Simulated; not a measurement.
# Ni (Fm-3m) as a conductor: channels at the Fermi level, part 2 of 4

Aim: how many channels does Ni (Fm-3m) offer at the Fermi level, and how does that depend on direction?

unnamed code; plane-wave DFT, PBE, PAW files, collinear spin; ballistic transport by layer matching (Landauer), zero bias.

So far, lead conductance per cell (G₀): step 3 (current along the normal of (100)) 1.46.

### Step 4. Current along the normal of (110)

The cell is set up so that its first two vectors span the (110) plane. A perfect crystal passes every channel, so the count of right-moving states at the Fermi level is the result.

System of this step: Ni. Symmetry: Fm-3m, No. 225, cubic system. Conventional cell: a = 3.524 Å, b = 3.524 Å, c = 3.524 Å, α = 90.00°, β = 90.00°, γ = 90.00°. Nearest to Ni lie 12 Ni at 2.49 Å. built on the (1 1 0) plane.

File input.yaml:

```yaml
crystal:
  lattice:
    - [2.4918442969, 0.0, 0.0]
    - [0.0, 3.524, 0.0]
    - [0.0, 0.0, 4.9836885938]
  atoms:
    - { symbol: Ni, position: [0.0, 0.0, 0.0], spin: 1.0 }
    - { symbol: Ni, position: [0.5, 0.5, 0.25], spin: 1.0 }
    - { symbol: Ni, position: [0.0, 0.0, 0.5], spin: 1.0 }
    - { symbol: Ni, position: [0.5, 0.5, 0.75], spin: 1.0 }
magnetization:
  spin_polarized: true
hamiltonian:
  xc: pbe
scf:
  occupations: { method: fermi_dirac, width: 0.05 }
kpoints:
  mp_grid: { grid: [16, 11, 8] }
output:
  transmission:
    leads: [[0, 0]]
    kmesh: [34, 24]
    e_range: [-0.27, 0.27]
    de: 0.036
```

Command:

```console
> dft run input.yaml --threads 4 --pin off --max-ram 14336MiB --backend cpu --events-out ev --progress --plain --runs-dir out
```

Numbers of over 12 decimals in the logs are rounded to 6 here.

What it wrote:

```text
[...]
Crystal: 4 atoms, lattice volume = 43.763 Å³
Basis set: ecut = 420 eV, 839 PW (Γ)
Bands: 46, of which v1, the nominal top of the filled ones, is band 36 counted from 1 (35 counted from 0)
Symmetry: 32 space group operations
[...]
k-points: 270 of 1408
[...]
Starting moments: Σ|m| = 4 μB on 4 of 4 sites
[...]
SCF iter   1: F=—  HF=-23355.833494 eV  |F-HF|=—  |Δ(HF+E_count)|=         —  Δρ=5.18e-2 (↑3.67e-2 ↓5.18e-2)  dr2=2.02e0  dr2_m=4.57e-2  M=3.458 μB ∫|m|=3.686 μB  β_m=0.30  ethr=2.81e-3  ⟨swp⟩=1.3  Hψ=108684  notcnv=0
[...]
spin=Collinear: Kerker preconditioning applied to the charge; magnetization (m = ρ↑ − ρ↓) channel mixes plain (no charge-response kernel on spin).
SCF iter   2: F=—  HF=-23355.595860 eV  |F-HF|=—  |Δ(HF+E_count)|=   2.38e-1  Δρ=1.79e-2 (↑1.18e-2 ↓1.79e-2)  dr2=5.42e-2  dr2_m=3.04e-2  M=3.226 μB ∫|m|=3.484 μB  β_m=0.29  ethr=2.81e-3  ⟨swp⟩=2.0  Hψ=37972  notcnv=0
[...]
SCF iter  13: F=-23358.910484 eV  HF=-23358.910484 eV  |F-HF|=1.96e-10  |Δ(HF+E_count)|=  6.04e-10  Δρ=6.45e-7 (↑3.30e-7 ↓6.45e-7)  dr2=2.24e-10  dr2_m=1.21e-11  M=2.528 μB ∫|m|=2.896 μB  ethr=4.32e-12  ⟨swp⟩=6.4  Hψ=91095  notcnv=0
SCF 1 converged in 13 iterations: F = -23358.910484 eV  dr2 = 2.24e-10
[...]
transmission: 329 of 3276 steps passed
transmission: 658 of 3276 steps passed
[...]
transmission: 3276 of 3276 steps passed
SCF converged after 13 iterations
Magnetization: 2.5283 μB (37.2641 up, 34.7359 down)
Absolute magnetization: 2.8988 μB (∫|ρ↑−ρ↓|, with the PAW one-centre terms)
[...]
Per-site moments (μB) at R_I (Å): [(0.671198, 1.027886), (0.671198, 1.027886), (0.671198, 1.027886), (0.671198, 1.027886)]
Free energy (F): -23358.910484 eV
[...]
Internal energy: -23358.854051 eV  (E = F + TS)
E sigma→0 (E₀):  -23358.882267 eV
Entropy (-TS):   -0.056434 eV (-14.108 meV/atom)
Fermi energy:    18.061925 eV
[...]
--- Band table (eV; the first three rows and the last of 540) ---
  k-point 0 ↑: bands = [... 32 lower, 16.7892, 16.7910, 17.4997, 17.5726, 17.5726, 18.9771, 18.9771, 20.4008, ... 6 higher]
  k-point 1 ↑: bands = [... 32 lower, 16.7929, 16.8438, 17.3555, 17.4560, 17.5563, 18.1748, 20.1022, 20.7198, ... 6 higher]
  k-point 2 ↑: bands = [... 32 lower, 16.8058, 16.8865, 17.0222, 17.3334, 17.5079, 17.6178, 21.4941, 21.5611, ... 6 higher]
  k-point 269 ↓: bands = [... 32 lower, 18.1614, 18.1614, 18.1614, 18.1614, 21.5473, 21.5473, 21.5473, 21.5473, ... 6 higher]
--- Transmission ---
  basis      : 79 plane waves across, 7 finite elements along
  points     : 234, standing for a mesh of 34 x 24
[...]
crystal 0  : Ni4, at the sites [0, 0], period 4.9837 Å: whole cells are its period
[...]
filled         : 3.6 meV under the level at which it is neutral
    channels       : 1.123775e0 up, 3.034314e0 down
[...]
slowest decay  : 0.0211 /Å at (0.5000, 0.4167)
```

Run time: 6.6 min. Hardware: 4 threads of Arm Neoverse V1, shared host; peak memory 1 GiB; 22 min of CPU time.

This step gave:

```yaml
free_energy: -23358.9105 eV
energy_at_zero_smearing: -23358.8823 eV
magnetization: 2.528 μB
absolute_magnetization: 2.899 μB
site_moments: 0.6712, 0.6712, 0.6712, 0.6712 μB
cell_area: 8.781 Å²
ballistic_conductance_of_the_lead: 1.80e15 S/m²
estimated_errors_of_the_lead_s_conductance: 0, 1.5, 0.1 % (band edges, k-mesh, distance from neutral)
lead_conductance_per_cell: 2.040 G₀
```

Per spin. The open channels, zone mean by energy, zero at the Fermi level:

| energy (eV) | lead up | lead down |
| --- | --- | --- |
| -0.270 | 1.02 | 2.55 |
| -0.234 | 1.04 | 2.63 |
| -0.198 | 1.07 | 2.71 |
| -0.162 | 1.08 | 2.65 |
| -0.126 | 1.09 | 2.82 |
| -0.090 | 1.10 | 2.83 |
| -0.054 | 1.10 | 2.88 |
| -0.018 | 1.11 | 2.89 |
| 0.018 | 1.12 | 3.03 |
| 0.054 | 1.14 | 2.98 |
| 0.090 | 1.15 | 3.01 |
| 0.126 | 1.17 | 3.06 |
| 0.162 | 1.19 | 2.63 |
| 0.198 | 1.20 | 2.24 |
| 0.234 | 1.21 | 2.00 |
| 0.270 | 1.21 | 1.87 |

Open channels over k1 and k2. At -0.0180 eV from the Fermi level (the log's summary may quote the solved energy on the other side of it), spin up.

Values, 12 rows by 16 columns, each cell a mean:
```
1.00 1.00 1.00 1.35 1.65 2.00 2.00 2.00 2.00 2.00 2.00 1.88 1.50 1.09 1.00 1.00
0.29 1.00 1.00 1.00 1.00 1.41 1.94 2.00 2.00 2.00 1.68 1.15 1.00 1.00 1.00 0.76
0.06 1.00 1.00 1.00 1.00 1.00 1.21 1.74 1.97 1.44 1.00 1.00 1.00 1.00 1.00 0.53
0.03 0.79 1.00 1.00 1.00 1.00 1.00 1.00 1.00 1.00 1.00 1.00 1.00 1.00 1.00 0.29
0.00 0.59 1.00 1.00 1.00 1.00 1.00 1.00 1.00 1.00 1.00 1.00 1.00 1.00 1.00 0.06
0.00 0.59 1.00 1.00 1.00 1.00 1.00 1.00 1.00 1.00 1.00 1.00 1.00 1.00 1.00 0.06
0.00 0.59 1.00 1.00 1.00 1.00 1.00 1.00 1.00 1.00 1.00 1.00 1.00 1.00 1.00 0.06
0.00 0.59 1.00 1.00 1.00 1.00 1.00 1.00 1.00 1.00 1.00 1.00 1.00 1.00 1.00 0.06
0.06 1.00 1.00 1.00 1.00 1.00 1.00 1.24 1.47 1.00 1.00 1.00 1.00 1.00 1.00 0.53
0.06 1.00 1.00 1.00 1.00 1.00 1.65 2.00 2.00 1.94 1.18 1.00 1.00 1.00 1.00 0.53
0.53 1.00 1.00 1.00 1.15 1.91 2.00 2.00 2.00 2.00 2.00 1.53 1.00 1.00 1.00 1.00
1.74 1.50 1.50 1.85 2.00 2.00 2.00 1.53 1.06 2.00 2.00 2.00 2.00 1.59 1.50 1.50
```
Columns: k1 (b1) from -0.5 to 0.471; rows upwards: k2 (b2) from -0.5 to 0.458.

Open channels over k1 and k2. At -0.0180 eV from the Fermi level (the log's summary may quote the solved energy on the other side of it), spin down.

Ten even steps from '0' (0.00) to '9' (6.00):
```
0006666666656666666666656666666600
0003666666666666666666666666666300
0001666666666666666666666666666100
0011366666666665666566666666663110
3111536666666666565666666666635111
3311533333333333333333333333335113
3333533333333333666333333333335333
3333353333333333666333333333353333
3333363333333336666633333333363333
9966363333333336666633333333363669
9999365333333336666633333333563999
9999665333333336666633333333566999
9999365333333336666633333333563999
9966363333333336666633333333363669
3333363333333336666633333333363333
3333353333333333666333333333353333
3333533333333333666333333333335333
3311533333333333333333333333335113
3111536666666666565666666666635111
0011366666666665666566666666663110
0001666666666666666666666666666100
0003666666666666666666666666666300
0006666666656666666666656666666600
0006666663666666666666666366666600
```
Columns: k1 (b1) from -0.5 to 0.471; rows upwards: k2 (b2) from -0.5 to 0.458.

Spin up, k parallel (0, 0); listed up to 1.5 Å⁻¹. Im kz of the slowest decaying states against energy, zero at the Fermi level:

| energy (eV) | decay 1 (Å⁻¹) | decay 2 (Å⁻¹) | decay 3 (Å⁻¹) | decay 4 (Å⁻¹) |
| --- | --- | --- | --- | --- |
| -0.270 | 0.141 | 0.383 | 0.575 | 0.743 |
| -0.234 | 0.151 | 0.404 | 0.619 | 0.747 |
| -0.198 | 0.160 | 0.423 | 0.661 | 0.751 |
| -0.162 | 0.168 | 0.441 | 0.700 | 0.755 |
| -0.126 | 0.175 | 0.457 | 0.737 | 0.758 |
| -0.090 | 0.181 | 0.473 | 0.762 | 0.772 |
| -0.054 | 0.188 | 0.488 | 0.766 | 0.805 |
| -0.018 | 0.193 | 0.502 | 0.770 | 0.837 |
| 0.018 | 0.198 | 0.516 | 0.773 | 0.868 |
| 0.054 | 0.203 | 0.528 | 0.777 | 0.898 |
| 0.090 | 0.207 | 0.541 | 0.781 | 0.923 |
| 0.126 | 0.212 | 0.552 | 0.784 | 0.931 |
| 0.162 | 0.215 | 0.564 | 0.788 | 0.938 |
| 0.198 | 0.219 | 0.575 | 0.791 | 0.945 |
| 0.234 | 0.222 | 0.585 | 0.795 | 0.952 |
| 0.270 | 0.225 | 0.595 | 0.798 | 0.959 |

Spin down, k parallel (0, 0); listed up to 1.5 Å⁻¹. The Im kz of the slowest decaying states by energy, zero at the Fermi level:

| energy (eV) | decay 1 (Å⁻¹) | decay 2 (Å⁻¹) | decay 3 (Å⁻¹) | decay 4 (Å⁻¹) |
| --- | --- | --- | --- | --- |
| -0.270 | 0.580 | 0.656 | 0.832 | 1.23 |
| -0.234 | 0.600 | 0.659 | 0.839 | 1.24 |
| -0.198 | 0.620 | 0.662 | 0.846 | 1.25 |
| -0.162 | 0.638 | 0.666 | 0.853 | 1.26 |
| -0.126 | 0.655 | 0.669 | 0.860 | 1.27 |
| -0.090 | 0.671 | 0.673 | 0.867 | 1.28 |
| -0.054 | 0.676 | 0.687 | 0.873 | 1.29 |
| -0.018 | 0.679 | 0.702 | 0.879 | 1.30 |
| 0.018 | 0.683 | 0.716 | 0.885 | 1.30 |
| 0.054 | 0.686 | 0.729 | 0.891 | 1.31 |
| 0.090 | 0.114 | 0.690 | 0.742 | 0.897 |
| 0.126 | 0.177 | 0.693 | 0.755 | 0.903 |
| 0.162 | 0.221 | 0.696 | 0.767 | 0.909 |
| 0.198 | 0.257 | 0.700 | 0.778 | 0.914 |
| 0.234 | 0.288 | 0.703 | 0.789 | 0.920 |
| 0.270 | 0.315 | 0.707 | 0.800 | 0.925 |

The ballistic conductance of the lead is 1.8e15 S/m², 1.3 % under the 1.8e15 S/m² of the last finished run, within the error estimates, leads' steps apart, of 1.7 and 1.5 %.

### Step 5. Current along the normal of (111)

The cell is set up so that its first two vectors span the (111) plane. A perfect crystal passes every channel, so the count of right-moving states at the Fermi level is the result.

System of this step: Ni. Symmetry: Fm-3m, No. 225, cubic system. Conventional cell: a = 3.524 Å, b = 3.524 Å, c = 3.524 Å, α = 90.00°, β = 90.00°, γ = 90.00°. Nearest to Ni lie 12 Ni at 2.49 Å. built on the (1 1 1) plane.

File input.yaml:

```yaml
crystal:
  lattice:
    - [2.4918442969, 0.0, 0.0]
    - [-1.2459221485, 2.1580004634, 0.0]
    - [0.0, 0.0, 6.1037470459]
  atoms:
    - { symbol: Ni, position: [0.0, 0.0, 0.0], spin: 1.0 }
    - { symbol: Ni, position: [0.3333333333, 0.6666666667, 0.3333333333], spin: 1.0 }
    - { symbol: Ni, position: [0.6666666667, 0.3333333333, 0.6666666667], spin: 1.0 }
magnetization:
  spin_polarized: true
hamiltonian:
  xc: pbe
scf:
  occupations: { method: fermi_dirac, width: 0.05 }
kpoints:
  mp_grid: { grid: [18, 18, 7] }
output:
  transmission:
    leads: [[0, 0]]
    kmesh: [38, 38]
    e_range: [-0.27, 0.27]
    de: 0.036
```

What it wrote:

```text
[...]
Crystal: 3 atoms, lattice volume = 32.822 Å³
Basis set: ecut = 420 eV, 603 PW (Γ)
Bands: 35, of which v1, the nominal top of the filled ones, is band 27 counted from 1 (26 counted from 0)
Symmetry: 36 space group operations
[...]
k-points: 229 of 2268
[...]
Starting moments: Σ|m| = 3 μB on 3 of 3 sites
[...]
SCF iter  12: F=-17519.184716 eV  HF=-17519.184716 eV  |F-HF|=1.22e-9  |Δ(HF+E_count)|=   3.94e-9  Δρ=2.05e-6 (↑7.82e-7 ↓2.05e-6)  dr2=1.49e-9  dr2_m=1.41e-10  M=1.899 μB ∫|m|=2.173 μB  ethr=1.84e-11  ⟨swp⟩=6.5  Hψ=47844  notcnv=0
SCF 1 converged in 12 iterations: F = -17519.184716 eV  dr2 = 1.49e-9
[...]
transmission: 224 of 2240 steps passed
transmission: 448 of 2240 steps passed
[...]
transmission: 2240 of 2240 steps passed
SCF converged after 12 iterations
Magnetization: 1.8989 μB (27.9494 up, 26.0506 down)
Absolute magnetization: 2.1755 μB (∫|ρ↑−ρ↓|, with the PAW one-centre terms)
[...]
Per-site moments (μB) at R_I (Å): [(0.671865, 1.027886), (0.671865, 1.027886), (0.671865, 1.027886)]
Free energy (F): -17519.184716 eV
[...]
Internal energy: -17519.143288 eV  (E = F + TS)
E sigma→0 (E₀):  -17519.164002 eV
Entropy (-TS):   -0.041428 eV (-13.809 meV/atom)
Fermi energy:    18.059891 eV
[...]
--- Band table (eV; the first three rows and the last of 458) ---
  k-point 0 ↑: bands = [... 23 lower, 15.7616, 16.7899, 16.7899, 17.1073, 17.1073, 17.1073, 17.1073, 28.4254, ... 4 higher]
  k-point 1 ↑: bands = [... 23 lower, 16.1612, 16.7812, 16.7812, 16.9529, 16.9529, 17.2562, 17.2562, 26.4529, ... 4 higher]
  k-point 2 ↑: bands = [... 23 lower, 16.7601, 16.7601, 16.8266, 16.8266, 16.9386, 17.3717, 17.3717, 24.8043, ... 4 higher]
  k-point 228 ↓: bands = [... 23 lower, 17.1710, 18.1937, 18.1937, 18.1937, 23.1266, 23.1266, 23.1266, 24.8164, ... 4 higher]
--- Transmission ---
  basis      : 55 plane waves across, 8 finite elements along
  points     : 140, standing for a mesh of 38 x 38
[...]
crystal 0  : Ni3, at the sites [0, 0], period 6.1037 Å: whole cells are its period
[...]
filled         : 4.8 meV under the level at which it is neutral
    channels       : 6.295014e-1 up, 1.704986e0 down
[...]
slowest decay  : 0.0247 /Å at (0.3158, 0.1316)
```

The job ended after 1.7 min (4 threads; peak memory 0.68 GiB; 4.8 min of CPU time).

This step gave:

- free energy: -17519.1847 eV
- energy at zero smearing: -17519.1640 eV
- magnetization: 1.899 μB
- absolute magnetization: 2.176 μB
- site moments: 0.6719, 0.6719, 0.6719 μB
- cell area: 5.377 Å²
- ballistic conductance of the lead: 1.70e15 S/m²
- estimated errors of the lead's conductance: 0, 1.3, 0.2 % (band edges, k-mesh, distance from neutral)
- lead conductance per cell: 1.180 G₀

Per spin. Table of open channels, zone mean by energy, zero at the Fermi level:

| energy (eV) | lead up | lead down |
| --- | --- | --- |
| -0.270 | 0.571 | 1.50 |
| -0.234 | 0.580 | 1.50 |
| -0.198 | 0.588 | 1.54 |
| -0.162 | 0.605 | 1.57 |
| -0.126 | 0.617 | 1.52 |
| -0.090 | 0.617 | 1.62 |
| -0.054 | 0.642 | 1.69 |
| -0.018 | 0.630 | 1.75 |
| 0.018 | 0.630 | 1.70 |
| 0.054 | 0.646 | 1.78 |
| 0.090 | 0.654 | 1.87 |
| 0.126 | 0.663 | 1.84 |
| 0.162 | 0.671 | 1.64 |
| 0.198 | 0.671 | 1.36 |
| 0.234 | 0.688 | 1.20 |
| 0.270 | 0.688 | 1.10 |

Open channels over k1 and k2. At -0.0180 eV from the Fermi level (the log's summary may quote the solved energy on the other side of it), spin up.

Values, 12 rows by 16 columns, each cell a mean:
```
0.69 0.90 0.67 0.37 0.37 0.37 0.58 0.95 0.90 0.10 0.00 0.00 0.00 0.00 0.00 0.00
0.14 0.97 1.00 1.00 1.00 1.00 1.00 1.00 1.00 0.71 0.04 0.00 0.00 0.00 0.00 0.00
0.00 0.74 1.00 1.00 1.00 1.00 1.00 1.00 1.00 1.00 0.65 0.06 0.00 0.00 0.00 0.00
0.00 0.74 1.00 1.00 1.00 1.00 1.00 1.00 1.00 1.00 1.00 0.83 0.20 0.00 0.00 0.00
0.09 0.89 1.00 1.00 1.00 1.00 1.00 1.00 1.00 1.00 1.00 1.00 0.96 0.56 0.08 0.00
0.82 1.00 1.00 1.00 1.00 1.00 1.00 0.73 0.60 1.00 1.00 1.00 1.00 1.00 0.96 0.68
0.32 0.55 0.94 1.00 1.00 1.00 1.00 1.00 0.73 1.00 1.00 1.00 1.00 1.00 1.00 0.84
0.00 0.00 0.12 0.53 0.98 1.00 1.00 1.00 1.00 1.00 1.00 1.00 1.00 1.00 1.00 0.27
0.00 0.00 0.00 0.00 0.28 0.91 1.00 1.00 1.00 1.00 1.00 1.00 1.00 1.00 1.00 0.16
0.00 0.00 0.00 0.00 0.00 0.12 0.83 1.00 1.00 1.00 1.00 1.00 1.00 1.00 1.00 0.25
0.00 0.00 0.00 0.00 0.00 0.00 0.16 0.91 1.00 1.00 1.00 1.00 1.00 1.00 1.00 0.69
0.40 0.00 0.00 0.00 0.00 0.00 0.00 0.44 0.95 0.45 0.09 0.05 0.05 0.22 0.45 0.82
```
Columns: k1 (b1) from -0.5 to 0.474; rows upwards: k2 (b2) from -0.5 to 0.474.

Open channels over k1 and k2. At -0.0180 eV from the Fermi level (the log's summary may quote the solved energy on the other side of it), spin down.

Values, 12 rows by 16 columns, each cell a mean:
```
1.69 1.93 1.43 1.17 1.07 1.08 1.27 1.92 2.04 0.83 1.05 1.17 1.03 1.03 1.19 0.88
1.04 2.07 2.79 2.38 2.73 2.76 2.63 2.48 2.77 1.50 1.02 1.33 1.73 1.99 1.73 1.04
1.00 1.40 2.62 2.00 2.00 2.00 2.00 2.00 2.03 2.47 1.49 1.00 1.00 1.53 1.45 1.00
1.00 1.52 2.91 2.00 2.00 2.00 2.00 2.00 2.00 2.05 2.52 2.11 1.04 1.02 1.52 1.08
0.89 1.56 2.84 2.00 2.00 2.00 2.00 2.00 2.00 2.00 2.01 2.35 2.27 1.40 0.88 0.66
1.93 2.29 2.68 2.00 2.00 2.00 2.00 2.00 2.00 2.00 2.00 2.00 2.04 2.36 2.50 1.94
1.47 1.46 2.07 2.33 2.10 2.00 2.00 2.00 2.00 2.00 2.00 2.00 2.00 2.26 2.45 1.69
0.85 1.03 1.02 1.39 2.44 2.26 2.00 2.00 2.00 2.00 2.00 2.00 2.00 2.53 2.17 1.04
1.00 1.40 1.37 1.00 1.16 2.21 2.44 2.02 2.00 2.00 2.00 2.00 2.00 2.53 2.27 1.00
1.00 1.12 1.99 1.29 1.04 1.02 1.84 2.30 2.00 2.16 2.21 2.21 2.13 2.17 2.19 1.08
0.78 1.56 1.78 1.41 1.54 1.37 0.85 1.99 2.85 2.39 2.20 2.41 2.12 2.38 2.73 1.51
1.62 0.77 1.01 1.00 1.00 1.04 0.61 1.78 2.00 1.17 1.01 1.00 1.00 1.05 1.27 1.90
```
Columns: k1 (b1) from -0.5 to 0.474; rows upwards: k2 (b2) from -0.5 to 0.474.

Spin up, k parallel (0, 0); listed up to 1.5 Å⁻¹. The Im kz of the slowest decaying states by energy, zero at the Fermi level:

| energy (eV) | decay 1 (Å⁻¹) | decay 2 (Å⁻¹) | decay 3 (Å⁻¹) | decay 4 (Å⁻¹) |
| --- | --- | --- | --- | --- |
| -0.270 | 0.0777 | 0.452 | 0.963 | 0.999 |
| -0.234 | 0.0883 | 0.473 | 0.974 | 1.00 |
| -0.198 | 0.0975 | 0.492 | 0.985 | 1.01 |
| -0.162 | 0.106 | 0.510 | 0.995 | 1.01 |
| -0.126 | 0.113 | 0.527 | 1.01 | 1.02 |
| -0.090 | 0.120 | 0.543 | 1.01 | 1.02 |
| -0.054 | 0.127 | 0.558 | 1.02 | 1.03 |
| -0.018 | 0.133 | 0.573 | 1.03 | 1.03 |
| 0.018 | 0.138 | 0.587 | 1.04 | 1.04 |
| 0.054 | 0.143 | 0.601 | 1.04 | 1.05 |
| 0.090 | 0.148 | 0.614 | 1.04 | 1.06 |
| 0.126 | 0.153 | 0.626 | 1.05 | 1.07 |
| 0.162 | 0.157 | 0.638 | 1.05 | 1.08 |
| 0.198 | 0.162 | 0.650 | 1.06 | 1.08 |
| 0.234 | 0.166 | 0.661 | 1.06 | 1.09 |
| 0.270 | 0.170 | 0.672 | 1.06 | 1.10 |

Spin down, k parallel (0, 0); listed up to 1.5 Å⁻¹. Im kz of the slowest decaying states against energy, zero at the Fermi level:

| energy (eV) | decay 1 (Å⁻¹) | decay 2 (Å⁻¹) | decay 3 (Å⁻¹) | decay 4 (Å⁻¹) |
| --- | --- | --- | --- | --- |
| -0.270 | 0.107 | 0.684 | 0.844 | - |
| -0.234 | 0.117 | 0.705 | 0.851 | - |
| -0.198 | 0.125 | 0.725 | 0.858 | - |
| -0.162 | 0.133 | 0.744 | 0.865 | - |
| -0.126 | 0.140 | 0.762 | 0.872 | - |
| -0.090 | 0.147 | 0.779 | 0.878 | - |
| -0.054 | 0.153 | 0.796 | 0.885 | - |
| -0.018 | 0.159 | 0.811 | 0.891 | - |
| 0.018 | 0.164 | 0.826 | 0.897 | - |
| 0.054 | 0.169 | 0.840 | 0.903 | - |
| 0.090 | 0.174 | 0.854 | 0.909 | - |
| 0.126 | 0.179 | 0.868 | 0.915 | - |
| 0.162 | 0.0430 | 0.183 | 0.880 | 0.921 |
| 0.198 | 0.152 | 0.187 | 0.893 | 0.926 |
| 0.234 | 0.191 | 0.209 | 0.905 | 0.932 |
| 0.270 | 0.195 | 0.253 | 0.917 | 0.937 |

The ballistic conductance of the lead is 1.7e15 S/m², 5.6 % under the 1.8e15 S/m² of the last finished run.

[end of part 2 of 4]

[Logs are printed without paths, hosts, clocks, repeated set-up lines and the standing remarks that a program may print on its own settings, such as how far it seeks lower states.]

[Hosts, paths, dates, database ids (printed as entryN), source tags and the programs' standing remarks are cut or masked in the printed files.]
